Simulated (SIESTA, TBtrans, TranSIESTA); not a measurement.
# 5 layers of W in Cu(100), on the host's in-plane sites (relaxed at zero bias, lead layers held): electron transport, part 2 of 4

Aim: how much does the transmission of 5 layers of W in Cu(100), on the host's in-plane sites (relaxed at zero bias, lead layers held) hang on the level of theory, and what does each level cost? The current runs along the third cell vector; the first and last atoms are layers of the leads.

SIESTA 5.4.2, TranSIESTA 5.4.2 and TBtrans 5.4.2; PBE, numerical atomic orbitals (DZP), PseudoDojo norm-conserving files converted to PSML; other levels are named step by step (the session's first sound run).

So far. Step 2 (Relaxing the channel): The path lists 5 of the run's 6 geometries; the energy of the last one is missing from the table. From the first geometry to the last the energy changes by -0.0384 eV. Step 3 (Bulk run of the lead): SIESTA lists orbital radii in bohr. The longest on the lead's atoms, 6.29 bohr, is 3.33 Å, so two such orbitals overlap up to 6.66 Å; the nearest atoms of layers two apart are 9.28 Å apart.

In doubt: a PseudoDojo file used here is known to give poor structures and forces, which bears on pressures, cells, forces and phonons.

### Step 4. The junction at zero bias

This step: PBE, numerical atomic orbitals (DZP), PseudoDojo norm-conserving files converted to PSML; open system by non-equilibrium Green functions (TranSIESTA 5.4.2).

System of this step: 5 layers of W in Cu(100), on the host's in-plane sites as built, then relaxed. The cell holds 18 atoms: 13 Cu and 5 W. Cell: a = 2.574 Å, b = 2.574 Å, c = 35.795 Å, α = 90.0°, β = 90.0°, γ = 90.0°. Regions: left electrode layer, 4 atoms (4 Cu); scattering region, 10 atoms (5 Cu and 5 W); right electrode layer, 4 atoms (4 Cu). The structure's axis is c.

Now the junction itself. A periodic cycle gives a start, then the density is found from Green functions with open boundaries, summed on a complex contour that starts below the deepest valence shell.

The input, DEV.fdf:

```
SystemLabel DEV
NumberOfAtoms 18
NumberOfSpecies 2
%block ChemicalSpeciesLabel
  1 29 Cu
  2 74 W
%endblock ChemicalSpeciesLabel
LatticeConstant 1.0 Ang
%block LatticeVectors
  2.573869 0.000000 0.000000
  0.000000 2.573869 0.000000
  0.000000 0.000000 35.795246
%endblock LatticeVectors
AtomicCoordinatesFormat Ang
%block AtomicCoordinatesAndAtomicSpecies
  0.000000 0.000000 0.910000 1
  1.286934 1.286934 2.730000 1
  0.000000 0.000000 4.550000 1
  1.286934 1.286934 6.370000 1
  -0.000001 -0.000001 8.227641 1
  1.286935 1.286935 10.125217 1
  -0.000000 -0.000000 12.203971 2
  1.286934 1.286934 14.594928 2
  -0.000000 -0.000000 16.986256 2
  1.286934 1.286934 19.377669 2
  -0.000001 -0.000001 21.775134 2
  1.286934 1.286934 23.853159 1
  -0.000000 -0.000001 25.746263 1
  1.286934 1.286934 27.601785 1
  0.000000 0.000000 29.425246 1
  1.286934 1.286934 31.245246 1
  0.000000 0.000000 33.065246 1
  1.286934 1.286934 34.885246 1
%endblock AtomicCoordinatesAndAtomicSpecies
XC.Functional GGA
XC.Authors PBE
PAO.BasisSize DZP
PAO.EnergyShift 0.01 Ry
PAO.SplitNorm 0.15
Mesh.Cutoff 300 Ry
ElectronicTemperature 300 K
Spin non-polarized
MaxSCFIterations 200
SCF.MustConverge true
SCF.DM.Tolerance 0.002
SCF.H.Tolerance 0.03 eV
TS.SCF.DM.Tolerance 0.0001
TS.SCF.H.Tolerance 2.205e-04 Ry
SCF.Mixer.Method Pulay
SCF.Mixer.Weight 0.05
SCF.Mixer.History 10
WriteMullikenPop 1
%block kgrid.MonkhorstPack
  10 0 0 0.0
  0 10 0 0.0
  0 0 2 0.0
%endblock kgrid.MonkhorstPack
%block TS.Elecs
  Left
  Right
%endblock TS.Elecs
%block TS.Elec.Left
  HS ELEC.TSHS
  DM-init bulk
  chemical-potential Left
  semi-inf-direction -A3
  electrode-position 1
  bulk true
  Eta 0.0001 eV
  Out-of-core true
  tbt.Out-of-core false
%endblock TS.Elec.Left
%block TS.Elec.Right
  HS ELEC.TSHS
  DM-init bulk
  chemical-potential Right
  semi-inf-direction +A3
  electrode-position end -1
  bulk true
  Eta 0.0001 eV
  Out-of-core true
  tbt.Out-of-core false
%endblock TS.Elec.Right
%block TS.ChemPots
  Left
  Right
%endblock TS.ChemPots
%block TS.ChemPot.Left
  mu V/2
  contour.eq
    begin
      C-Left
      T-Left
    end
%endblock TS.ChemPot.Left
%block TS.Contour.C-Left
  part circle
  from -130.0 eV + V/2 to -10 kT + V/2
  points 40
  method g-legendre
%endblock TS.Contour.C-Left
%block TS.Contour.T-Left
  part tail
  from prev to inf
  points 10
  method g-fermi
%endblock TS.Contour.T-Left
%block TS.ChemPot.Right
  mu -V/2
  contour.eq
    begin
      C-Right
      T-Right
    end
%endblock TS.ChemPot.Right
%block TS.Contour.C-Right
  part circle
  from -130.0 eV - V/2 to -10 kT - V/2
  points 40
  method g-legendre
%endblock TS.Contour.C-Right
%block TS.Contour.T-Right
  part tail
  from prev to inf
  points 10
  method g-fermi
%endblock TS.Contour.T-Right
TS.Elecs.Neglect.Principal true
TS.Contours.Eq.Pole 2.5 eV
%block TS.Contours.nEq
  neq
%endblock TS.Contours.nEq
%block TS.Contour.nEq.neq
  part line
  from -|V|/2 - 5 kT to |V|/2 + 5 kT
  delta 0.02 eV
  method mid-rule
%endblock TS.Contour.nEq.neq
Diag.ParallelOverK true
SaveElectrostaticPotential true
DM.UseSaveDM true
SolutionMethod transiesta
TS.Voltage 0 eV
TS.SCF.dQ.Converge false
TS.Contours.nEq.Eta 0.005 eV
```

Launch:

```sh
$ OMP_NUM_THREADS=1 mpirun -n 4 siesta DEV.fdf > dzp.scf0.out
```

Output:

```text
[set-up: chosen lines alone; mixer, timer, moment and ruler lines and repeats of a warning are left out throughout]
                           *  WELCOME TO SIESTA  *
reinit: Reading from file DEV.fdf
reinit: System Label: DEV
Semicore shell(s) with  8 electrons included in the valence for Cu
Semicore shell(s) with  8 electrons included in the valence for W
# WARNING: This information might be incomplete!
siesta: System type = bulk
initatomlists: Number of atoms, orbitals, and projectors:     18   342   394
redata: Spin configuration                          = none
redata: Mesh Cutoff                                 =   300.0000 Ry
redata: Max. number of SCF Iter                     =      200
Total number of electrons:   317.000000
siesta: k-grid: Number of k-points = 116
Electrode: Left has very few k-points in the semi-infinite direction, at least 20 is recommended.
ts: Voltage                                         =    0.0000 Volts
ts: Electronic temperature                          =  300.000000 K
ts: Solution method                                 =    BTD
ts:           >> Electrodes <<
ts: >> Left
ts:   Semi-infinite direction for electrode         = negative wrt. E3
ts:   Chemical shift                                =    0.000000 eV
ts:   Electronic temperature                        =  300.000000 K
ts:   Bulk H, S in electrode region                 =    T
ts: >> Right
ts:   Semi-infinite direction for electrode         = positive wrt. E3
ts:   Chemical shift                                =    0.000000 eV
ts:   Electronic temperature                        =  300.000000 K
ts:   Bulk H, S in electrode region                 =    T
ts:            >> Residual contour <<
ts:    Number of poles                              =   16
ts:          >> Equilibrium contour <<
 Left principal cell is perfect!
 Right principal cell is perfect!
Attempting to read DM, EDM from TSDE file... Failed...
Attempting to read DM from file... Failed...
transiesta: Initialization run using siesta
InitMesh: MESH = 30 x 30 x 384 = 345600
InitMesh: Mesh cutoff (required, used) =   300.000   318.063 Ry
[...]
iscf     Eharris(eV)        E_KS(eV)     FreeEng(eV)     dDmax    Ef(eV) dHmax(eV)
   scf:    1   -17735.574467   -57525.894651   -57525.993186  3.427062  2.972836**********
   scf:    2  1539591.055626   403648.279414   403648.260713197.645779 52.397954**********
   scf:    3  -211355.179451   -40902.583503   -40902.590702196.740691  7.437719**********
   scf:    4   -82255.520373   -65093.459396   -65093.478695  5.615697  5.972086**********
   scf:    5   -69881.070590   -67557.600928   -67557.618818  0.517315  5.729175**********
   scf:    6   -70455.875551   -69038.927688   -69038.948362  0.321743  5.458680**********
   scf:    7   -68188.771700   -75804.905826   -75804.966196  3.238542  1.714253410.717144
   scf:    8   -18941.402817   -55210.240374   -55210.337612  2.663303 -0.122431**********
   scf:    9   -60922.505715   -58492.987593   -58493.078687  1.009453 -0.477382**********
   scf:   10   -45852.025616   -54720.992647   -54721.043410  1.726241  0.648650**********
   scf:   11   -56914.609206   -55874.335573   -55874.373729  0.432011  1.353077**********
   scf:   12    72603.098513    -6141.797899    -6141.860348  3.509048 -0.146576**********
[... 72 further cycles ...]
ts-scf:   49    66960.465319    66960.679031    66960.679031  0.010039 -1.995602  3.739357
ts-q:         D        E1        C1        E2        C2         dQ
ts-q:     0.029    75.651    -0.045    75.651    -0.040 -0.165E+03
ts-scf:   50    66960.674125    66960.677755    66960.677755  0.000188 -1.995602  3.158506
ts-q:     0.029    75.651    -0.045    75.651    -0.040 -0.165E+03
ts-scf:   51    66960.675097    66960.676010    66960.676010  0.000196 -1.995602  3.173001
ts-q:     0.029    75.651    -0.045    75.651    -0.040 -0.165E+03
ts-scf:   52    66960.678409    66960.667626    66960.667626  0.000358 -1.995602  2.850575
ts-q:     0.029    75.651    -0.045    75.651    -0.040 -0.165E+03
ts-scf:   53    66960.682428    66960.659275    66960.659275  0.000196 -1.995602  2.824958
ts-q:     0.029    75.651    -0.045    75.651    -0.040 -0.165E+03
ts-scf:   54    66960.665800    66960.656157    66960.656157  0.000101 -1.995602  2.611665
ts-q:     0.029    75.651    -0.045    75.651    -0.040 -0.165E+03
ts-scf:   55    66960.666639    66960.647567    66960.647567  0.000233 -1.995602  0.203068
ts-q:     0.029    75.651    -0.045    75.651    -0.040 -0.165E+03
ts-scf:   56    66960.647494    66960.647670    66960.647670  0.000003 -1.995602  0.192150
ts-q:     0.029    75.651    -0.045    75.651    -0.040 -0.165E+03
ts-scf:   57    66960.646564    66960.649156    66960.649156  0.000044 -1.995602  0.105061
ts-q:     0.029    75.651    -0.045    75.651    -0.040 -0.165E+03
ts-scf:   58    66960.649754    66960.648979    66960.648979  0.000011 -1.995602  0.020965
ts-q:     0.029    75.651    -0.045    75.651    -0.040 -0.165E+03
ts-scf:   59    66960.649000    66960.648972    66960.648972  0.000000 -1.995602  0.019851
ts-q:     0.029    75.651    -0.045    75.651    -0.040 -0.165E+03
ts-scf:   60    66960.649281    66960.648846    66960.648846  0.000007 -1.995602  0.002032
SCF Convergence by DM+H criterion
max |DM_out - DM_in|         :     0.0000065310
max |H_out - H_in|      (eV) :     0.0020322232
     Q(TS) - Q(dev)          :  -165.4047694991
SCF cycle converged after 60 iterations
[...]
siesta: E_KS(eV) =            78613.1935
[...]
transiesta: Charge distribution, target =    317.00000
Total charge                  [Q]  :    151.59523
Device                        [D]  :      0.02934
Left                          [E1] :    75.65103
Left                 / device [C1] :    -0.04505
Right                         [E2] :    75.65103
Right                / device [C2] :    -0.04010
Other                         [O]  :      0.34897
Excess charge                [dQ]  : -1.65405E+02
[...]
siesta: Final energy (eV):
siesta:  Band Struct. = -172616.056979
siesta:       Kinetic =   18917.378068
siesta:       Hartree = -883948.514177
siesta:         Edftu =       0.000000
siesta:       Eso     =       0.000000
siesta:    Ext. field =       0.000000
siesta:         Exch. =   -6231.535601
siesta:         Corr. =    -319.181379
siesta:     Bulk bias =       0.000000
siesta:   Exch.-corr. =   -6550.716980
siesta:  Ion-electron =  940564.134670
siesta:       Ion-ion =    9630.911918
siesta:       Ekinion =       0.000000
siesta: D3 dispersion =       0.000000
siesta:         Total =   78613.193500
ts:         E-dN  =       0.000000
ts:     Band Stru =     125.645675
ts:       Kinetic =       1.059366
ts:      Ion-elec =  947827.908719
ts:         Total =   66960.648846
siesta:         Fermi =      -1.995602
siesta: Atomic forces (eV/Ang):
siesta:      1    0.000072    0.000072  -24.317020
siesta:      2   -0.000948   -0.000948  -96.956275
siesta:      3    0.000835    0.000835  -13.722082
siesta:      4   -0.000568   -0.000568 -295.437067
siesta:      5    0.000360    0.000360************
siesta:      6   -0.000351   -0.000351-8656.922901
siesta:      7    0.000028    0.000028-3760.489840
siesta:      8    0.000031    0.000031-2598.819316
siesta:      9   -0.000033   -0.000033-1471.345723
siesta:     10   -0.000001   -0.000001 -344.362001
siesta:     11    0.000052    0.000053  822.494763
siesta:     12    0.000040   -0.000136 4701.771270
siesta:     13   -0.000197    0.000177 9905.388871
siesta:     14    0.000103   -0.00011614973.849808
siesta:     15    0.000809    0.000807  273.918940
siesta:     16   -0.001122   -0.001108    9.278388
siesta:     17    0.000475    0.000474  123.088627
siesta:     18   -0.000132   -0.000132   49.574438
siesta: ----------------------------------------
siesta:    Tot   -0.000546   -0.000556   -0.436655
[...]
WARNING: BASIS_ENTHALPY and BASIS_HARRIS_ENTHALPY files are deprecated. They will be removed in future releases.
[...]
Mulliken Atomic Populations:
Atom #   charge [q] valence [e]  Species
     1    -0.000001   19.000001  Cu
     2    -0.000059   19.000059  Cu
     3    -0.024460   19.024460  Cu
     4     0.221527   18.778473  Cu
     5    19.006274   -0.006274  Cu
     6    19.000918   -0.000918  Cu
     7    14.000149   -0.000149  W
     8    14.000003   -0.000003  W
     9    14.000000   -0.000000  W
    10    14.000000    0.000000  W
    11    14.000000   -0.000000  W
    12    19.000089   -0.000089  Cu
    13    19.000708   -0.000708  Cu
    14    19.005087   -0.005087  Cu
    15     0.217970   18.782030  Cu
    16    -0.023431   19.023431  Cu
    17    -0.000006   19.000006  Cu
    18     0.000001   18.999999  Cu
--------------------
 Total   165.404769
[...]
Job completed
Job completed
```

It took 8.8 min on 4 MPI ranks of Arm Neoverse V2, shared host; peak memory 1 GiB.

The run finished; it serves as a test, and its numbers are not taken as the result.

The cycle met its tolerances with 165 electrons missing, so this case is not a sound solution and its transmission is not used. The charge balance is the check that shows it.

### Step 5. Self-consistent junction, 0 V, case periodic cell

This step: PBE, numerical atomic orbitals (DZP), PseudoDojo norm-conserving files converted to PSML; periodic run of the junction (SIESTA 5.4.2).

Changed here: periodic cell. A periodic run needs no contour and no self-energies in its cycle; at zero bias it agrees with the open one where the leads screen well.

DEV.fdf, as its differences from that of step 4:

```diff
@@ -44,6 +44,4 @@
 SCF.MustConverge true
-SCF.DM.Tolerance 0.002
-SCF.H.Tolerance 0.03 eV
-TS.SCF.DM.Tolerance 0.0001
-TS.SCF.H.Tolerance 2.205e-04 Ry
+SCF.DM.Tolerance 0.0001
+SCF.H.Tolerance 0.001 eV
 SCF.Mixer.Method Pulay
@@ -141,5 +139,3 @@
 DM.UseSaveDM true
-SolutionMethod transiesta
-TS.Voltage 0 eV
-TS.SCF.dQ.Converge false
-TS.Contours.nEq.Eta 0.005 eV
+SolutionMethod diagon
+TS.HS.Save true
```

Launch:

```sh
$ OMP_NUM_THREADS=1 mpirun -n 4 siesta DEV.fdf > periodic.scf0.out
```

Output:

```text
[...]
initatomlists: Number of atoms, orbitals, and projectors:     18   342   394
siesta: k-grid: Number of k-points = 116
Attempting to read DM from file... Failed...
InitMesh: MESH = 30 x 30 x 384 = 345600
[...]
iscf     Eharris(eV)        E_KS(eV)     FreeEng(eV)     dDmax    Ef(eV) dHmax(eV)
[...]
scf:   37   -77371.617366   -77371.617366   -77371.634809  0.000057 -1.704740  0.001929
   scf:   38   -77371.617367   -77371.617366   -77371.634809  0.000053 -1.704762  0.001293
   scf:   39   -77371.617367   -77371.617366   -77371.634809  0.000029 -1.704777  0.001155
   scf:   40   -77371.617366   -77371.617366   -77371.634809  0.000039 -1.704803  0.000912
[...]
SCF Convergence by DM+H criterion
max |DM_out - DM_in|         :     0.0000388972
max |H_out - H_in|      (eV) :     0.0009121086
SCF cycle converged after 40 iterations
siesta:         Total =  -77371.617366
siesta:         Fermi =      -1.704803
Job completed
```

Elapsed: 3.3 min, on 4 MPI ranks; peak memory 1 GiB.

Counted from each run's Fermi level, the end layer's on-site energies lie 0.023 eV from those of the bulk electrode, a small step on average.

[end of part 2 of 4]

[Logs are printed without paths, hosts, clocks, repeated set-up lines and the standing remarks that a program may print on its own settings, such as how far it seeks lower states.]

[Hosts, paths, dates, database ids (printed as entryN), source tags and the programs' standing remarks are cut or masked in the printed files.]

[The hand estimate by Mott's formula is printed only where it lies within 25 % of the full integral.]
